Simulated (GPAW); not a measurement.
# Optical response of Al2Cu (Khatyrkite)

Aim: the dielectric function of Al2Cu (Khatyrkite), and the optical constants that follow from it.

Main program and level: GPAW 26.7.0; DFT, PBE, plane-wave PAW (GPAW data sets), scalar-relativistic, RPA, optical limit.

### Step 1. Set-up

Symmetry: I4/mcm, No. 140, tetragonal system. The conventional cell has a = 6.067 Å, b = 6.067 Å, c = 4.877 Å, α = 90.00°, β = 90.00°, γ = 90.00°. Nearest to Cu lie 2 Cu at 2.44 Å and 8 Al at 2.59 Å. Nearest to Al lie 4 Cu at 2.59 Å and 1 Al at 2.71 Å. Farther neighbours are not listed.

### Step 2. Ground state

First the ground state: is it a metal or has it a gap?

This step: DFT, PBE, plane-wave PAW (GPAW data sets), scalar-relativistic, ground state (GPAW 26.7.0).

The input, gs.py:

```python
from ase import Atoms
from ase.dft.bandgap import bandgap
from gpaw import GPAW, PW, FermiDirac

atoms = Atoms(['Cu', 'Cu', 'Al', 'Al', 'Al', 'Al'],
              cell=[[-3.033500000000, 3.033500000000, 2.438500000000],
                    [3.033500000000, -3.033500000000, 2.438500000000],
                    [3.033500000000, 3.033500000000, -2.438500000000]],
              scaled_positions=[[0.250000000000, 0.250000000000, 0.000000000000],
                                [0.750000000000, 0.750000000000, 0.000000000000],
                                [0.341900000000, 0.158100000000, 0.500000000000],
                                [0.841900000000, 0.341900000000, 0.183800000000],
                                [0.658100000000, 0.841900000000, 0.500000000000],
                                [0.158100000000, 0.658100000000, 0.816200000000]],
              pbc=[True, True, True])
atoms.calc = GPAW(mode=PW(500), xc='PBE', kpts={'size': (6, 6, 6), 'gamma': True},
                  occupations=FermiDirac(0.05), maxiter=150, txt='gs.txt')
print('energy (eV)', atoms.get_potential_energy())
print('Fermi level (eV)', atoms.calc.get_fermi_level())
print('valence electrons', atoms.calc.get_number_of_electrons())
print('gap (eV)', bandgap(atoms.calc, output=None)[0])
print('direct gap (eV)', bandgap(atoms.calc, direct=True, output=None)[0])
atoms.calc.write('gs.gpw')
```

Launch:

```sh
OMP_NUM_THREADS=1 python gs.py
```

Numbers of over 12 decimals in the logs are rounded to 6 here.

The log of the run:

```text
__  _  _
 | _ |_)|_||  |
 |__||  | ||/\| - 26.7.0

Versions:
  Python: 3.12.14
  ASE:    3.29.0
  Numpy:  2.5.5
  Scipy:  1.18.1
  Libxc:  7.0.0

Input parameters:
  mode=PW(ecut=500.0),
  kpts=MonkhorstPack(size=(6, 6, 6), gamma=True),
  maxiter=150,
  occupations=Occupations(name='fermi-dirac', width=0.05, fixmagmom=False),
  xc=XC(name='PBE')

Diagonalizing LCAO Hamiltonian
Converting LCAO to pw mode

         ACu
               Al

          Cu Al
                    Al

Atoms  # Å, Bohr magnetons
|   | symbol |         x |        y |         z |    initial magnetic moments |
| 0 |     Cu |  0.000000 | 0.000000 |  1.219250 | ( 0.0000,  0.0000,  0.0000) |
| 1 |     Cu |  0.000000 | 0.000000 |  3.657750 | ( 0.0000,  0.0000,  0.0000) |
| 2 |     Al |  0.959193 | 2.074307 |  0.000000 | ( 0.0000,  0.0000,  0.0000) |
| 3 |     Al | -0.959193 | 2.074307 |  2.438500 | ( 0.0000,  0.0000,  0.0000) |
| 4 |     Al |  2.074307 | 0.959193 |  2.438500 | ( 0.0000,  0.0000,  0.0000) |
| 5 |     Al |  3.992693 | 0.959193 | -0.000000 | ( 0.0000,  0.0000,  0.0000) |

Unit cell  # Å
| periodic |         x |         y |         z |  lengths |     angles |
|      yes | -3.033500 |  3.033500 |  2.438500 | 4.934625 | 104.134279 |
|      yes |  3.033500 | -3.033500 |  2.438500 | 4.934625 | 104.134279 |
|      yes |  3.033500 |  3.033500 | -2.438500 | 4.934625 | 120.771101 |

Number of symmetries: 8
Symmetry operations  # r_c * U_cc + t_c -> r_c
|   | kind |            matrix            |
| 0 |  C4  |  1, 1, 1,  0, 0,-1, -1, 0, 0 |
| 1 |  E   |  1, 0, 0,  0, 1, 0,  0, 0, 1 |
| 2 |  C2  |  0, 1, 0,  1, 0, 0, -1,-1,-1 |
| 3 |  S4  |  0, 0, 1, -1,-1,-1,  0, 1, 0 |
| 4 |  C4  |  0, 0,-1,  1, 1, 1,  0,-1, 0 |
| 5 |  σ   |  0,-1, 0, -1, 0, 0,  1, 1, 1 |
| 6 |  i   | -1, 0, 0,  0,-1, 0,  0, 0,-1 |
| 7 |  S4  | -1,-1,-1,  0, 0, 1,  1, 0, 0 |

BZ-sampling:
  Number of BZ points: 216
  Number of IBZ points: 36

  Monkhorst-Pack size: [6, 6, 6]
  Monkhorst-Pack shift: [0.083333, 0.083333, 0.083333]

K-points  # in reciprocal-cell coordinates
|     |                                coordinates |     weight |
|   0 | (  0.00000000,   0.00000000,   0.00000000) | 0.00462963 |
|   1 | (  0.16666667,  -0.16666667,   0.00000000) | 0.01851852 |
|   2 | (  0.16666667,  -0.16666667,   0.16666667) | 0.01851852 |
|   3 | (  0.16666667,   0.00000000,   0.00000000) | 0.03703704 |
|   4 | (  0.16666667,   0.16666667,  -0.16666667) | 0.00925926 |
|   5 | (  0.33333333,  -0.33333333,  -0.16666667) | 0.01851852 |
|   6 | (  0.33333333,  -0.33333333,   0.00000000) | 0.01851852 |
|   7 | (  0.33333333,  -0.33333333,   0.16666667) | 0.01851852 |
|   8 | (  0.33333333,  -0.33333333,   0.33333333) | 0.01851852 |
|   9 | (  0.33333333,  -0.16666667,  -0.16666667) | 0.03703704 |
| ... |                                            |            |
|  35 | (  0.50000000,   0.50000000,   0.50000000) | 0.00462963 |

Plane wave coefficients: 2301
Cutoff: 500.0 eV

Spin-components: 1 (collinear spins)
Bands:           25
Projectors:      32
Spin-degeneracy: 2
Datatype:        complex128

Parallelization:
  kpt:    1
  domain: 1
  band:   1

Density:
  Valence electrons: 34.0
  Components: 1
  Grid points: [27 27 27]
  Charge: 0.0  # |e|

Potential:
  Grid points: [27 27 27]

species:
  Cu:
    name:    Copper
    id:
    Z:       29.0
    valence: 11
    core:    18
    charge:  0.0  # [|e|]
    compensation charges:
      type: gauss
      rc: 0.33  # [Å]
      lmax: 2
    cutoffs:
      filter: 2.06  # [Å]
      core: 2.43  # [Å]
    projectors
    | kind |    occ | energy [eV] | rcut [Å] |
    |   4s |  1.000 |      -4.609 |    1.164 |
    |   4p |  0.000 |      -0.698 |    1.164 |
    |   3d | 10.000 |      -5.039 |    1.058 |
    |    s |        |      22.603 |    1.164 |
    |    p |        |      26.513 |    1.164 |
    |    d |        |      22.172 |    1.058 |

    Using partial waves for Cu as LCAO basis

  Al:
    name:    Aluminium
    id:
    Z:       13.0
    valence: 3
    core:    10
    charge:  0.0  # [|e|]
    compensation charges:
      type: gauss
      rc: 0.34  # [Å]
      lmax: 2
    cutoffs:
      filter: 1.91  # [Å]
      core: 2.36  # [Å]
    projectors
    | kind |    occ | energy [eV] | rcut [Å] |
    |   3s |  2.000 |      -7.753 |    1.085 |
    |   3p |  1.000 |      -2.712 |    1.085 |
    |    s |        |      19.459 |    1.085 |
    |    p |        |      24.499 |    1.085 |
    |    d |        |       0.000 |    1.085 |

    Using partial waves for Al as LCAO basis

Reference energy: -116456.596742  # eV

eigensolver:
  PPCG
  Converge bands: occupied
  niter=2

density mixing:
  MSR1-Mixer
  Pratt-step length: 0.05
  Maximum mixing coefficient: 0.75
  Old densities: 10
  SVD Regularization: 0.005
  Good broyden scale: 1.0
  Trust region scale: 1.0
  Backstep threshold: 4.0
  History deletion threshold: 6.0
  Fourier metric: weight=20.0, sigma=0.015

occupation numbers:
  Fermi-Dirac:
    width: 0.0500  # eV

poisson solver:
  ecut: 4000.0  # eV

xc functional:
  name: PBE with 2 nearest neighbor stencil

convergence criteria:
- Maximum [total energy] change in last 3 cyles: 0.0005 eV / valence electron
- Maximum integral of absolute [dens]ity change: 0.0001 electrons / valence electron
- Maximum integral of absolute [eigenst]ate change: 4e-08 eV^2 / valence electron
maximum number of iterations: 150

SCF iterations
|iter     |      energy | eigst |  dens |
|iter:   1||  -28.804337 | +0.51 |       |
|iter:   2||  -24.886963 | -0.83 | -0.69 |
|iter:   3||  -23.507779 | -1.08 | -0.92 |
|iter:   4||  -23.335823 | -2.12 | -1.18 |
|iter:   5||  -23.286500 | -2.65 | -1.41 |
|iter:   6||  -23.272570 | -3.34 | -1.92 |
|iter:   7||  -23.269910c| -3.49 | -2.23 |
|iter:   8||  -23.269802c| -4.73 | -3.07 |
|iter:   9||  -23.269815c| -5.77 | -3.57 |
|iter:  10||  -23.269814c| -7.06 | -4.03c|
|iter:  11||  -23.269814c| -7.90c| -4.46c|

Converged in 11 steps
SCF loop duration: 51.534 s (4.685 s/step)
Energy contributions relative to reference atoms: (reference = -116456.596742)

Energy contributions:
  Kinetic:         -21.095286
  Coulomb:          21.154866
  Zero:              0.181681
  External:          0.000000
  Xc:              -23.501265
  Entropy:          -0.019620
  Spinorbit:         0.000000
  ----------------------------
  Free energy:     -23.279624
  Extrapolated:    -23.269814

dipole moment: (-13.390815, -13.390815, 10.764293)  # |e|*Ang

Fermi level: 7.341
Eigenvalues  # (at kpt = [0.000, 0.000, 0.000])
| band index |      eig [eV] | occ [0-2] |
|          0 |        -3.292 |     2.000 |
|        ... |               |           |
|         11 |         4.514 |     2.000 |
|         12 |         4.514 |     2.000 |
|         13 |         5.451 |     2.000 |
|         14 |         6.109 |     2.000 |
|         15 |         6.260 |     2.000 |
|         16 |         6.260 |     2.000 |
|         17 |         6.607 |     2.000 |
|         18 |         7.051 |     1.994 |
|         19 |         7.480 |     0.116 |
|         20 |         8.857 |     0.000 |
|         21 |         8.857 |     0.000 |
|         22 |         9.113 |     0.000 |
|         23 |        12.666 |     0.000 |
|         24 |        12.666 |     0.000 |

No gap
No difference between direct/indirect transitions

--- standard output ---
energy (eV) -23.269814
Fermi level (eV) 7.340978
valence electrons 34.0
gap (eV) 0.0
direct gap (eV) 0.0
```

Run time: 55 s. Hardware: 1 thread of Arm Neoverse V1, shared host; peak memory 0.2 GiB.

This step gave:

| Quantity | Value |
| --- | --- |
| energy | -23.27 eV |
| Fermi energy | 7.341 eV |
| electrons | 34 |

There are states at the Fermi level within the smearing, so the occupations stay smeared and the carriers get a Drude term.

### Step 3. Ground state

The cell differs from the one that the last finished run ended in (a 4.935 → 4.834 Å, b 4.935 → 4.834 Å, c 4.935 → 4.834 Å).

gs.py: that of step 2 with these lines changed.

```diff
@@ -5,5 +5,5 @@
 atoms = Atoms(['Cu', 'Cu', 'Al', 'Al', 'Al', 'Al'],
-              cell=[[-3.033500000000, 3.033500000000, 2.438500000000],
-                    [3.033500000000, -3.033500000000, 2.438500000000],
-                    [3.033500000000, 3.033500000000, -2.438500000000]],
+              cell=[[-2.971574460800, 2.971574460800, 2.388720726100],
+                    [2.971574460800, -2.971574460800, 2.388720726100],
+                    [2.971574460800, 2.971574460800, -2.388720726100]],
               scaled_positions=[[0.250000000000, 0.250000000000, 0.000000000000],
```

Launch:

```sh
OMP_NUM_THREADS=1 python gs.py
```

The log of the run:

```text
__  _  _
 | _ |_)|_||  |
 |__||  | ||/\| - 26.7.0

Versions:
  Python: 3.12.14
  ASE:    3.29.0
  Numpy:  2.5.5
  Scipy:  1.18.1
  Libxc:  7.0.0

Input parameters:
  mode=PW(ecut=500.0),
  kpts=MonkhorstPack(size=(6, 6, 6), gamma=True),
  maxiter=150,
  occupations=Occupations(name='fermi-dirac', width=0.05, fixmagmom=False),
  xc=XC(name='PBE')

Diagonalizing LCAO Hamiltonian
Converting LCAO to pw mode

         ACu
               Al

          Cu Al
                    Al

Atoms  # Å, Bohr magnetons
|   | symbol |         x |        y |        z |    initial magnetic moments |
| 0 |     Cu |  0.000000 | 0.000000 | 1.194360 | ( 0.0000,  0.0000,  0.0000) |
| 1 |     Cu | -0.000000 | 0.000000 | 3.583081 | ( 0.0000,  0.0000,  0.0000) |
| 2 |     Al |  0.939612 | 2.031963 | 0.000000 | ( 0.0000,  0.0000,  0.0000) |
| 3 |     Al | -0.939612 | 2.031963 | 2.388721 | ( 0.0000,  0.0000,  0.0000) |
| 4 |     Al |  2.031963 | 0.939612 | 2.388721 | ( 0.0000,  0.0000,  0.0000) |
| 5 |     Al |  3.911186 | 0.939612 | 0.000000 | ( 0.0000,  0.0000,  0.0000) |

Unit cell  # Å
| periodic |         x |         y |         z |  lengths |     angles |
|      yes | -2.971574 |  2.971574 |  2.388721 | 4.833890 | 104.134279 |
|      yes |  2.971574 | -2.971574 |  2.388721 | 4.833890 | 104.134279 |
|      yes |  2.971574 |  2.971574 | -2.388721 | 4.833890 | 120.771101 |

Number of symmetries: 8
Symmetry operations  # r_c * U_cc + t_c -> r_c
|   | kind |            matrix            |
| 0 |  C4  |  1, 1, 1,  0, 0,-1, -1, 0, 0 |
| 1 |  E   |  1, 0, 0,  0, 1, 0,  0, 0, 1 |
| 2 |  C2  |  0, 1, 0,  1, 0, 0, -1,-1,-1 |
| 3 |  S4  |  0, 0, 1, -1,-1,-1,  0, 1, 0 |
| 4 |  C4  |  0, 0,-1,  1, 1, 1,  0,-1, 0 |
| 5 |  σ   |  0,-1, 0, -1, 0, 0,  1, 1, 1 |
| 6 |  i   | -1, 0, 0,  0,-1, 0,  0, 0,-1 |
| 7 |  S4  | -1,-1,-1,  0, 0, 1,  1, 0, 0 |

BZ-sampling:
  Number of BZ points: 216
  Number of IBZ points: 36

  Monkhorst-Pack size: [6, 6, 6]
  Monkhorst-Pack shift: [0.083333, 0.083333, 0.083333]

K-points  # in reciprocal-cell coordinates
|     |                                coordinates |     weight |
|   0 | (  0.00000000,   0.00000000,   0.00000000) | 0.00462963 |
|   1 | (  0.16666667,  -0.16666667,   0.00000000) | 0.01851852 |
|   2 | (  0.16666667,  -0.16666667,   0.16666667) | 0.01851852 |
|   3 | (  0.16666667,   0.00000000,   0.00000000) | 0.03703704 |
|   4 | (  0.16666667,   0.16666667,  -0.16666667) | 0.00925926 |
|   5 | (  0.33333333,  -0.33333333,  -0.16666667) | 0.01851852 |
|   6 | (  0.33333333,  -0.33333333,   0.00000000) | 0.01851852 |
|   7 | (  0.33333333,  -0.33333333,   0.16666667) | 0.01851852 |
|   8 | (  0.33333333,  -0.33333333,   0.33333333) | 0.01851852 |
|   9 | (  0.33333333,  -0.16666667,  -0.16666667) | 0.03703704 |
| ... |                                            |            |
|  35 | (  0.50000000,   0.50000000,   0.50000000) | 0.00462963 |

Plane wave coefficients: 2160
Cutoff: 500.0 eV

Spin-components: 1 (collinear spins)
Bands:           25
Projectors:      32
Spin-degeneracy: 2
Datatype:        complex128

Parallelization:
  kpt:    1
  domain: 1
  band:   1

Density:
  Valence electrons: 34.0
  Components: 1
  Grid points: [25 25 25]
  Charge: 0.0  # |e|

Potential:
  Grid points: [25 25 25]

species:
  Cu:
    name:    Copper
    id:
    Z:       29.0
    valence: 11
    core:    18
    charge:  0.0  # [|e|]
    compensation charges:
      type: gauss
      rc: 0.33  # [Å]
      lmax: 2
    cutoffs:
      filter: 2.06  # [Å]
      core: 2.43  # [Å]
    projectors
    | kind |    occ | energy [eV] | rcut [Å] |
    |   4s |  1.000 |      -4.609 |    1.164 |
    |   4p |  0.000 |      -0.698 |    1.164 |
    |   3d | 10.000 |      -5.039 |    1.058 |
    |    s |        |      22.603 |    1.164 |
    |    p |        |      26.513 |    1.164 |
    |    d |        |      22.172 |    1.058 |

    Using partial waves for Cu as LCAO basis

  Al:
    name:    Aluminium
    id:
    Z:       13.0
    valence: 3
    core:    10
    charge:  0.0  # [|e|]
    compensation charges:
      type: gauss
      rc: 0.34  # [Å]
      lmax: 2
    cutoffs:
      filter: 1.91  # [Å]
      core: 2.36  # [Å]
    projectors
    | kind |    occ | energy [eV] | rcut [Å] |
    |   3s |  2.000 |      -7.753 |    1.085 |
    |   3p |  1.000 |      -2.712 |    1.085 |
    |    s |        |      19.459 |    1.085 |
    |    p |        |      24.499 |    1.085 |
    |    d |        |       0.000 |    1.085 |

    Using partial waves for Al as LCAO basis

Reference energy: -116456.596742  # eV

eigensolver:
  PPCG
  Converge bands: occupied
  niter=2

density mixing:
  MSR1-Mixer
  Pratt-step length: 0.05
  Maximum mixing coefficient: 0.75
  Old densities: 10
  SVD Regularization: 0.005
  Good broyden scale: 1.0
  Trust region scale: 1.0
  Backstep threshold: 4.0
  History deletion threshold: 6.0
  Fourier metric: weight=20.0, sigma=0.015

occupation numbers:
  Fermi-Dirac:
    width: 0.0500  # eV

poisson solver:
  ecut: 4000.0  # eV

xc functional:
  name: PBE with 2 nearest neighbor stencil

convergence criteria:
- Maximum [total energy] change in last 3 cyles: 0.0005 eV / valence electron
- Maximum integral of absolute [dens]ity change: 0.0001 electrons / valence electron
- Maximum integral of absolute [eigenst]ate change: 4e-08 eV^2 / valence electron
maximum number of iterations: 150

SCF iterations
|iter     |      energy | eigst |  dens |
|iter:   1||  -28.975884 | +0.54 |       |
|iter:   2||  -24.944213 | -0.82 | -0.69 |
|iter:   3||  -23.386840 | -1.02 | -0.91 |
|iter:   4||  -23.216052 | -2.17 | -1.19 |
|iter:   5||  -23.160460 | -2.58 | -1.40 |
|iter:   6||  -23.149797 | -3.42 | -1.96 |
|iter:   7||  -23.148179c| -3.64 | -2.26 |
|iter:   8||  -23.148087c| -4.79 | -3.10 |
|iter:   9||  -23.148096c| -5.84 | -3.57 |
|iter:  10||  -23.148096c| -6.91 | -3.98 |
|iter:  11||  -23.148096c| -7.88c| -4.45c|

Converged in 11 steps
SCF loop duration: 36.159 s (3.287 s/step)
Energy contributions relative to reference atoms: (reference = -116456.596742)

Energy contributions:
  Kinetic:          -8.255553
  Coulomb:          11.461667
  Zero:              0.188467
  External:          0.000000
  Xc:              -26.532982
  Entropy:          -0.019392
  Spinorbit:         0.000000
  ----------------------------
  Free energy:     -23.157793
  Extrapolated:    -23.148096

dipole moment: (-13.158525, -13.158525, 10.577566)  # |e|*Ang

Fermi level: 8.052
Eigenvalues  # (at kpt = [0.000, 0.000, 0.000])
| band index |      eig [eV] | occ [0-2] |
|          0 |        -3.072 |     2.000 |
|        ... |               |           |
|         11 |         5.020 |     2.000 |
|         12 |         5.020 |     2.000 |
|         13 |         6.032 |     2.000 |
|         14 |         6.659 |     2.000 |
|         15 |         6.814 |     2.000 |
|         16 |         6.814 |     2.000 |
|         17 |         7.211 |     2.000 |
|         18 |         7.952 |     1.763 |
|         19 |         8.077 |     0.749 |
|         20 |         9.721 |     0.000 |
|         21 |         9.721 |     0.000 |
|         22 |         9.888 |     0.000 |
|         23 |        13.568 |     0.000 |
|         24 |        13.568 |     0.000 |

No gap
No difference between direct/indirect transitions

--- standard output ---
energy (eV) -23.148096
Fermi level (eV) 8.051813
valence electrons 34.0
gap (eV) 0.0
direct gap (eV) 0.0
```

Elapsed: 39 s, on 1 thread; peak memory 0.2 GiB.

This step gave:

```
energy       : -23.15 eV
Fermi energy : 8.052 eV
```

There are states at the Fermi level within the smearing, so the occupations stay smeared and the carriers get a Drude term.

### Step 4. Bands for the response

The response needs many more empty bands than the density does.

This step: DFT, PBE, plane-wave PAW (GPAW data sets), scalar-relativistic, bands at fixed density (GPAW 26.7.0).

The input, nscf.py:

```python
from ase.dft.bandgap import bandgap
from gpaw import GPAW, FermiDirac

calc = GPAW('gs.gpw').fixed_density(kpts={'size': (12, 12, 12), 'gamma': True}, nbands=62, convergence={'bands': 56},
                                    occupations=FermiDirac(0.05), txt='nscf.txt')
print('gap (eV)', bandgap(calc, output=None)[0])
print('direct gap (eV)', bandgap(calc, direct=True, output=None)[0])
print('top band over the Fermi level (eV)', min(calc.get_eigenvalues(kpt=k)[55] for k in range(len(calc.get_ibz_k_points()))) - calc.get_fermi_level())
calc.write('full.gpw', mode='all')
```

Launch:

```sh
OMP_NUM_THREADS=1 python nscf.py
```

The log of the run:

```text
Diagonalizing LCAO Hamiltonian
Converting LCAO to pw mode
convergence criteria:
- Maximum integral of absolute [eigenst]ate change: 4e-08 eV^2 / valence electron
maximum number of iterations: 150

SCF iterations
|iter     |      energy | eigst |  dens |
|iter:   1||             | +3.30 |       |
|iter:   2||             | +2.10 |       |
|iter:   3||             | +1.00 |       |
|iter:   4||             | -0.21 |       |
|iter:   5||             | -1.08 |       |
|iter:   6||             | -2.07 |       |
|iter:   7||             | -2.89 |       |
|iter:   8||             | -3.87 |       |
|iter:   9||             | -4.69 |       |
|iter:  10||             | -5.61 |       |
|iter:  11||             | -6.37 |       |
|iter:  12||             | -7.08 |       |
|iter:  13||             | -7.57c|       |
SCF steps: 13
  __  _  _
 | _ |_)|_||  |
 |__||  | ||/\| - 26.7.0

Versions:
  Python: 3.12.14
  ASE:    3.29.0
  Numpy:  2.5.5
  Scipy:  1.18.1
  Libxc:  7.0.0

Input parameters:
  mode=PW(ecut=500.0),
  convergence={'bands': 56},
  gpts=array([25, 25, 25]),
  kpts=MonkhorstPack(size=(12, 12, 12), gamma=True),
  maxiter=150,
  nbands=62,
  occupations=Occupations(name='fermi-dirac', width=0.05, fixmagmom=False),
  parallel={},
  xc=XC(name='PBE')

--- standard output ---
gap (eV) 0.0
direct gap (eV) 0.0
top band over the Fermi level (eV) 24.009045
```

It took 11 min on 1 thread; peak memory 0.83 GiB.

[end of part 1 of 2]

[Machine, clock and banner lines and Python warnings are left out of the logs.]

[Logs are printed without paths, hosts, clocks, repeated set-up lines and the standing remarks that a program may print on its own settings, such as how far it seeks lower states.]

[Hosts, paths, dates, database ids (printed as entryN), source tags and the programs' standing remarks are cut or masked in the printed files.]
